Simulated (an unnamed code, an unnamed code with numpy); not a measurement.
# SiGe3 (alloy, x = 0.75, one random ordering in a cell of 16 atoms, cell built by hand): Seebeck coefficient, 600 K against p-type doping, fitted and tested on a withheld row

The structure was built from a prototype and need not be the compound's stable phase.

System: SiGe3 (alloy, x = 0.75, one random ordering in a cell of 16 atoms, cell built by hand), 12 Ge and 4 Si in the cell, space group C2. Cell as run: a = 7.931, b = 7.931, c = 7.930 Å, angles 120.0, 120.0, 60.0°, 16 atoms.

Method: DFT r2SCAN, scalar-relativistic, plane waves, PAW; PAW set soft_1 (unnamed code). Settings shared by all rows: cutoff 500 eV. At 300 K and 1e18 cm⁻³ the holes give a Lorenz number of 2.33e-8 V²/K², against 1.86e-8 for one parabolic band: non-parabolic or further bands raise it, and so does an edge that the interpolation resolves poorly, so the value is rough. Semilocal functionals usually give gaps that are too small, and light masses that are too light along with them. Spin–orbit coupling is left out, which can shift and split bands of the heavier elements.

Boltzmann transport in rigid bands with a constant relaxation time, without phonon drag. Mean of the diagonal.

The table, with one value held back:

```tsv
p-type doping (cm⁻³)	Seebeck coefficient, 600 K (μV/K)
1.000e17	227.0
1.000e18	538.2
3.000e18	484.7
1.000e19	?
3.000e19	298.8
1.000e20	209.7
3.000e20	137.1
1.000e21	57.6
```

Q: Fit the rows given and predict the Seebeck coefficient, 600 K at p-type doping = 1.000e19 cm⁻³.

**Law.** For a non-degenerate semiconductor the Seebeck coefficient moves by (k/e) ln 10 = 198 μV/K for each decade of carriers, a straight line in log10 n. Only rows with |S| over 200 μV/K (a picked bound, near the onset of degeneracy) and past any maximum of |S| are used. In symbols, S = c0 + c1 log10 n, with Seebeck coefficient, 600 K in μV/K.

**Fit.** Least squares on 3 rows: the means are 19.318 for log10 n and 331.067 for the value; the sums about the means are Sxx = 1.19769 and Sxy = -217.108. So c1 = Sxy/Sxx = -181.273 and c0 = 331.067 − c1 × 19.318 = 3832.9.

```tsv
p-type doping (cm⁻³)	log10 n	computed	fit	computed − fit
3.000e18	18.477	484.7	483.52	1.18
3.000e19	19.477	298.8	302.25	-3.45
1.000e20	20	209.7	207.44	2.26
```

The slope is -181 μV/K a decade, 91 % of the non-degenerate 198.

**Prediction.** At p-type doping = 1.000e19 cm⁻³, log10 n = 19, so the law predicts 388.71 μV/K. The computed value is 387.9 μV/K, 0.81 below the prediction (0.2 % of it). The row lies between fitted rows, so this is an interpolation.

Wall times in the study that this comes from, which may hold more runs than are used here (unnamed code, r2SCAN, SiGe3, 16 atoms, cutoff 500 eV), all on 4 threads of Intel Xeon at 2.50GHz (Skylake/Cascade Lake), shared host:

| run | k-mesh | dense mesh | runs | wall time |
| --- | --- | --- | --- | --- |
| SCF | 4×4×4 | – | 1 | 1.8 min |
| cell relaxation | 4×4×4 | – | 1 | 9.4 min |
| cell relaxation | 6×6×6 | – | 2 | 9.9 to 15 min each |
| SCF, dense-mesh levels and bands, from a saved state | 6×6×6 | 6×6×6 | 1 | 7.7 min |
| SCF and states at listed k-points, from a saved state | 6×6×6 | – | 3 | 4.5 to 11 min each |

Each time is that of one step. Some steps read the files of earlier runs, which need not all be listed here.

[Launcher and loader lines and one remark on files are left out of these logs.]

[Logs are printed without paths, hosts, clocks, repeated set-up lines and the standing remarks that a program may print on its own settings, such as how far it seeks lower states.]

[Hosts, paths, dates, database ids (printed as entryN), source tags and the programs' standing remarks are cut or masked in the printed files.]
